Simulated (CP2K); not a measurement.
# Inner-shell spectrum of carboxyoxirane, part 2 of 3

Aim: the absorption lines of gas-phase carboxyoxirane (C K edge), atom by atom, and how they depend on functional, basis and the core-level correction.

CP2K 2026.2; core excitations of carboxyoxirane by linear-response TDDFT with core-valence separation.

So far. Step 2 (Relaxing the start structure): The optimisation converged. Bond lengths (Å): O1–C2 1.218, C2–O3 1.373, C2–C4 1.506, C4–C5 1.471, C4–O6 1.452, C5–O6 1.452, O–H 0.981, C–H 1.092.

## Step 4: GW2X correction, C K edge

Level of this step: core excitations by linear-response TDDFT with core-valence separation, all-electron GAPW, PBEh(45%), GW2X correction of the core level (CP2K).

Changed: GW2X switched on. The orbitals of the earlier run with this functional and basis are copied in, so most of the SCF is skipped.

Contents of run.inp:

```
&GLOBAL
  PROJECT mol
  RUN_TYPE ENERGY
  PRINT_LEVEL LOW
  PREFERRED_DIAG_LIBRARY SCALAPACK
&END GLOBAL
&FORCE_EVAL
  &DFT
    BASIS_SET_FILE_NAME EMSL_BASIS_SETS
    POTENTIAL_FILE_NAME POTENTIAL
    AUTO_BASIS RI_XAS MEDIUM
    CHARGE 0
    &MGRID
      CUTOFF 300
      REL_CUTOFF 50
      NGRIDS 5
    &END MGRID
    &QS
      METHOD GAPW
    &END QS
    &POISSON
      PERIODIC NONE
      PSOLVER WAVELET
    &END POISSON
    &SCF
      SCF_GUESS RESTART
      EPS_SCF 1.0E-07
      MAX_SCF 60
    &END SCF
    &XC
      &XC_FUNCTIONAL
        &HYB_GGA_XC_PBEH
          _BETA 0.45
        &END HYB_GGA_XC_PBEH
      &END XC_FUNCTIONAL
      &HF
        FRACTION 0.45
        &MEMORY
          MAX_MEMORY 4800
        &END MEMORY
      &END HF
    &END XC
    &XAS_TDP
      &DONOR_STATES
        DEFINE_EXCITED BY_INDEX
        ATOM_LIST 2 4 5
        STATE_TYPES 1s 1s 1s
        N_SEARCH 6
        LOCALIZE
      &END DONOR_STATES
      TAMM_DANCOFF T
      N_EXCITED 30
      GRID C 150 200
      &KERNEL
        RI_REGION 3
        &XC_FUNCTIONAL
          &HYB_GGA_XC_PBEH
            _BETA 0.45
          &END HYB_GGA_XC_PBEH
        &END XC_FUNCTIONAL
        &EXACT_EXCHANGE
          FRACTION 0.45
        &END EXACT_EXCHANGE
      &END KERNEL
      &GW2X
      &END GW2X
    &END XAS_TDP
    &LOCALIZE
    &END LOCALIZE
  &END DFT
  &SUBSYS
    &CELL
      ABC 13 13 13
      PERIODIC NONE
    &END CELL
    &TOPOLOGY
      &CENTER_COORDINATES
      &END CENTER_COORDINATES
    &END TOPOLOGY
    &COORD
      O     1.796785   -1.277314    0.580097
      C     1.060719   -0.469751    0.042156
      O     1.509921    0.573669   -0.729390
      C    -0.437435   -0.540789    0.183604
      C    -1.338086    0.594806   -0.064709
      O    -0.964629    0.235946    1.291685
      H     2.488679    0.521877   -0.692901
      H    -0.815573   -1.565134    0.135713
      H    -2.380301    0.389596   -0.322060
      H    -0.920082    1.537094   -0.424196
    &END COORD
    &KIND O
      BASIS_SET aug-cc-pVDZ
      POTENTIAL ALL
    &END KIND
    &KIND C
      BASIS_SET aug-cc-pVDZ
      POTENTIAL ALL
    &END KIND
    &KIND H
      BASIS_SET aug-cc-pVDZ
      POTENTIAL ALL
    &END KIND
  &END SUBSYS
&END FORCE_EVAL
```

Launch:

```sh
$ OMP_NUM_THREADS=2 cp2k.psmp -i run.inp -o run.out
```

Numbers of over 12 decimals in the logs are rounded to 6 here.

The log of the run:

```text
 [... SCF ...]
 Total energy:                                              -342.045521
 [...]
  # Start of calculations for donor state of type 1s for atom   4 of kind C
    The following localized MO(s) have been associated with the donor state(s)
    based on the overlap with the components of a minimal STO basis:
                                             Spin   MO index     overlap(sum)
                                                1          5          0.98965
    The next best overlap for spin 1 is 0.00000 for MO with index    1
    Mulliken population analysis retricted to the associated MO(s) yields:
                                                  Spin  MO index     charge
                                                     1         5      0.989
    - GW2X correction for donor MO with spin  1 and MO index    5:
                             iteration                convergence (eV)
                                     1                       11.580223
                                     2                        1.360127
                                     3                        0.009128
      Final GW2X shift for this donor MO (eV):   6.139331
    Calculations done:
    First singlet XAS excitation energy (eV):                290.028426
    Ionization potentials for XPS (GW2X):                    294.418773
  # Start of calculations for donor state of type 1s for atom   5 of kind C
    The following localized MO(s) have been associated with the donor state(s)
    based on the overlap with the components of a minimal STO basis:
                                             Spin   MO index     overlap(sum)
                                                1          6          0.99170
    The next best overlap for spin 1 is 0.00000 for MO with index    1
    Mulliken population analysis retricted to the associated MO(s) yields:
                                                  Spin  MO index     charge
                                                     1         6      0.992
    - GW2X correction for donor MO with spin  1 and MO index    6:
                             iteration                convergence (eV)
                                     1                       11.359866
[...]
Final GW2X shift for this donor MO (eV):   6.393024
    Calculations done:
    First singlet XAS excitation energy (eV):                290.990746
    Ionization potentials for XPS (GW2X):                    294.325808
  # Computing the RI 3-center Exchange integrals for batch    2(/   2) of 1 atoms of kind: C
  # Start of calculations for donor state of type 1s for atom   2 of kind C
    The following localized MO(s) have been associated with the donor state(s)
    based on the overlap with the components of a minimal STO basis:
                                             Spin   MO index     overlap(sum)
                                                1          4          0.99510
    The next best overlap for spin 1 is 0.00000 for MO with index    1
    Mulliken population analysis retricted to the associated MO(s) yields:
                                                  Spin  MO index     charge
                                                     1         4      0.995
    - GW2X correction for donor MO with spin  1 and MO index    4:
                             iteration                convergence (eV)
[...]
2                        1.121013
                                     3                        0.005733
      Final GW2X shift for this donor MO (eV):   6.836604
    Calculations done:
    First singlet XAS excitation energy (eV):                290.175622
    Ionization potentials for XPS (GW2X):                    297.196956
  !===========================================================================!
  !     End of TDDFPT driven X-rays absorption spectroscopy calculations      !
  !===========================================================================!
 ENERGY| Total FORCE_EVAL ( QS ) energy [hartree]           -340.510931
```

Run time: 25 s. Hardware: 2 threads of Arm Neoverse V2, shared host; peak memory 1.8 GiB.

The closing ENERGY line (-340.511 Ha) differs from the SCF total energy (-342.046 Ha); it is printed after the GW2X step and isn't used here.

Against PBEh(45%) in aug-cc-pVDZ, the leading lines move by +6.84 eV (C2, to 290.18), +6.14 eV (C4, to 290.03) and +6.39 eV (C5, to 290.99).

| atom | GW2X shift (eV) | core ionisation energy (eV) | leading line (eV) | term value (eV) |
| --- | --- | --- | --- | --- |
| C2 | 6.84 | 297.20 | 290.18 | 7.02 |
| C4 | 6.14 | 294.42 | 290.03 | 4.39 |
| C5 | 6.39 | 294.33 | 290.99 | 3.34 |

## Step 5: Another functional, C K edge

Changed: functional from PBEh(45%) to PBEh(60%).

Contents of run.inp:

```
&GLOBAL
  PROJECT mol
  RUN_TYPE ENERGY
  PRINT_LEVEL LOW
  PREFERRED_DIAG_LIBRARY SCALAPACK
&END GLOBAL
&FORCE_EVAL
  &DFT
    BASIS_SET_FILE_NAME EMSL_BASIS_SETS
    POTENTIAL_FILE_NAME POTENTIAL
    AUTO_BASIS RI_XAS MEDIUM
    CHARGE 0
    &MGRID
      CUTOFF 300
      REL_CUTOFF 50
      NGRIDS 5
    &END MGRID
    &QS
      METHOD GAPW
    &END QS
    &POISSON
      PERIODIC NONE
      PSOLVER WAVELET
    &END POISSON
    &SCF
      SCF_GUESS ATOMIC
      EPS_SCF 1.0E-07
      MAX_SCF 60
    &END SCF
    &XC
      &XC_FUNCTIONAL
        &HYB_GGA_XC_PBEH
          _BETA 0.60
        &END HYB_GGA_XC_PBEH
      &END XC_FUNCTIONAL
      &HF
        FRACTION 0.6
        &MEMORY
          MAX_MEMORY 4800
        &END MEMORY
      &END HF
    &END XC
    &XAS_TDP
      &DONOR_STATES
        DEFINE_EXCITED BY_INDEX
        ATOM_LIST 2 4 5
        STATE_TYPES 1s 1s 1s
        N_SEARCH 6
        LOCALIZE
      &END DONOR_STATES
      TAMM_DANCOFF T
      N_EXCITED 30
      GRID C 150 200
      &KERNEL
        RI_REGION 3
        &XC_FUNCTIONAL
          &HYB_GGA_XC_PBEH
            _BETA 0.60
          &END HYB_GGA_XC_PBEH
        &END XC_FUNCTIONAL
        &EXACT_EXCHANGE
          FRACTION 0.6
        &END EXACT_EXCHANGE
      &END KERNEL
    &END XAS_TDP
    &LOCALIZE
    &END LOCALIZE
  &END DFT
  &SUBSYS
    &CELL
      ABC 13 13 13
      PERIODIC NONE
    &END CELL
    &TOPOLOGY
      &CENTER_COORDINATES
      &END CENTER_COORDINATES
    &END TOPOLOGY
    &COORD
      O     1.796785   -1.277314    0.580097
      C     1.060719   -0.469751    0.042156
      O     1.509921    0.573669   -0.729390
      C    -0.437435   -0.540789    0.183604
      C    -1.338086    0.594806   -0.064709
      O    -0.964629    0.235946    1.291685
      H     2.488679    0.521877   -0.692901
      H    -0.815573   -1.565134    0.135713
      H    -2.380301    0.389596   -0.322060
      H    -0.920082    1.537094   -0.424196
    &END COORD
    &KIND O
      BASIS_SET aug-cc-pVDZ
      POTENTIAL ALL
    &END KIND
    &KIND C
      BASIS_SET aug-cc-pVDZ
      POTENTIAL ALL
    &END KIND
    &KIND H
      BASIS_SET aug-cc-pVDZ
      POTENTIAL ALL
    &END KIND
  &END SUBSYS
&END FORCE_EVAL
```

The log of the run:

```text
 [... SCF ...]
 Total energy:                                              -342.053150
 [...]
  # Start of calculations for donor state of type 1s for atom   4 of kind C
    The following localized MO(s) have been associated with the donor state(s)
    based on the overlap with the components of a minimal STO basis:
                                             Spin   MO index     overlap(sum)
                                                1          5          0.99124
[...]
Mulliken population analysis retricted to the associated MO(s) yields:
                                                  Spin  MO index     charge
                                                     1         4      0.996
    Calculations done:
    First singlet XAS excitation energy (eV):                286.939582
  !===========================================================================!
  !     End of TDDFPT driven X-rays absorption spectroscopy calculations      !
  !===========================================================================!
 ENERGY| Total FORCE_EVAL ( QS ) energy [hartree]           -342.053150
```

The job ended after 65 s (2 threads; peak memory 1.8 GiB; 1.9 min of CPU time).

Against PBEh(45%) in aug-cc-pVDZ, the leading lines move by +3.60 eV (C2, to 286.94), +4.35 eV (C4, to 288.24) and +3.96 eV (C5, to 288.56); the strength of C2's goes from 0.0739 to 0.0830. The next line of C2 over the strength cut lies 6.22 eV higher, against 4.83.

## Step 6: Another basis, C K edge

Changed: basis from aug-cc-pVDZ to pc-2.

Contents of run.inp:

```
&GLOBAL
  PROJECT mol
  RUN_TYPE ENERGY
  PRINT_LEVEL LOW
  PREFERRED_DIAG_LIBRARY SCALAPACK
&END GLOBAL
&FORCE_EVAL
  &DFT
    BASIS_SET_FILE_NAME EMSL_BASIS_SETS
    POTENTIAL_FILE_NAME POTENTIAL
    AUTO_BASIS RI_XAS MEDIUM
    CHARGE 0
    &MGRID
      CUTOFF 300
      REL_CUTOFF 50
      NGRIDS 5
    &END MGRID
    &QS
      METHOD GAPW
    &END QS
    &POISSON
      PERIODIC NONE
      PSOLVER WAVELET
    &END POISSON
    &SCF
      SCF_GUESS ATOMIC
      EPS_SCF 1.0E-07
      MAX_SCF 60
    &END SCF
    &XC
      &XC_FUNCTIONAL
        &HYB_GGA_XC_PBEH
          _BETA 0.45
        &END HYB_GGA_XC_PBEH
      &END XC_FUNCTIONAL
      &HF
        FRACTION 0.45
        &MEMORY
          MAX_MEMORY 4800
        &END MEMORY
      &END HF
    &END XC
    &XAS_TDP
      &DONOR_STATES
        DEFINE_EXCITED BY_INDEX
        ATOM_LIST 2 4 5
        STATE_TYPES 1s 1s 1s
        N_SEARCH 6
        LOCALIZE
      &END DONOR_STATES
      TAMM_DANCOFF T
      N_EXCITED 30
      GRID C 150 200
      &KERNEL
        RI_REGION 3
        &XC_FUNCTIONAL
          &HYB_GGA_XC_PBEH
            _BETA 0.45
          &END HYB_GGA_XC_PBEH
        &END XC_FUNCTIONAL
        &EXACT_EXCHANGE
          FRACTION 0.45
        &END EXACT_EXCHANGE
      &END KERNEL
    &END XAS_TDP
    &LOCALIZE
    &END LOCALIZE
  &END DFT
  &SUBSYS
    &CELL
      ABC 13 13 13
      PERIODIC NONE
    &END CELL
    &TOPOLOGY
      &CENTER_COORDINATES
      &END CENTER_COORDINATES
    &END TOPOLOGY
    &COORD
      O     1.796785   -1.277314    0.580097
      C     1.060719   -0.469751    0.042156
      O     1.509921    0.573669   -0.729390
      C    -0.437435   -0.540789    0.183604
      C    -1.338086    0.594806   -0.064709
      O    -0.964629    0.235946    1.291685
      H     2.488679    0.521877   -0.692901
      H    -0.815573   -1.565134    0.135713
      H    -2.380301    0.389596   -0.322060
      H    -0.920082    1.537094   -0.424196
    &END COORD
    &KIND O
      BASIS_SET pc-2
      POTENTIAL ALL
    &END KIND
    &KIND C
      BASIS_SET pc-2
      POTENTIAL ALL
    &END KIND
    &KIND H
      BASIS_SET pc-2
      POTENTIAL ALL
    &END KIND
  &END SUBSYS
&END FORCE_EVAL
```

The log of the run:

```text
 [... SCF ...]
 Total energy:                                              -342.131110
 [...]
  # Start of calculations for donor state of type 1s for atom   4 of kind C
    The following localized MO(s) have been associated with the donor state(s)
    based on the overlap with the components of a minimal STO basis:
                                             Spin   MO index     overlap(sum)
                                                1          5          0.99866
[...]
Mulliken population analysis retricted to the associated MO(s) yields:
                                                  Spin  MO index     charge
                                                     1         4      0.999
    Calculations done:
    First singlet XAS excitation energy (eV):                283.081075
  !===========================================================================!
  !     End of TDDFPT driven X-rays absorption spectroscopy calculations      !
  !===========================================================================!
 ENERGY| Total FORCE_EVAL ( QS ) energy [hartree]           -342.131110
```

The job ended after 86 s (2 threads; peak memory 2.6 GiB).

Against PBEh(45%) in aug-cc-pVDZ, the leading lines move by -0.26 eV (C2, to 283.08), -0.27 eV (C4, to 283.62) and -0.25 eV (C5, to 284.35); the strength of C2's goes from 0.0739 to 0.0779. The next line of C2 over the strength cut lies 5.15 eV higher, against 4.83.

| atom | energy (eV) | states | strength, one atom |
| --- | --- | --- | --- |
| C2 (bonded to C and 2 O) | 283.08 | 1 | 0.0779 |
|  | 288.23 | 1 | 0.0067 |
|  | 289.51 | 1 | 0.0060 |
|  | 289.89 | 1 | 0.0072 |
| C4 (bonded to 2 C, O and H) | 283.62 | 1 | 0.0228 |
|  | 285.89 | 1 | 0.0316 |
|  | 286.37 | 1 | 0.0189 |
|  | 287.04 | 1 | 0.0168 |
| C5 (bonded to C, O and 2 H) | 284.35 | 1 | 0.0518 |
|  | 284.91 | 1 | 0.0089 |
|  | 285.83 | 1 | 0.0096 |
|  | 286.34 | 1 | 0.0291 |

(Part 2 of 3 ends here.)

[Banner, clock and machine lines of the logs are left out without a mark of their own.]

[Logs are printed without paths, hosts, clocks, repeated set-up lines and the standing remarks that a program may print on its own settings, such as how far it seeks lower states.]

[Hosts, paths, dates, database ids (printed as entryN), source tags and the programs' standing remarks are cut or masked in the printed files.]
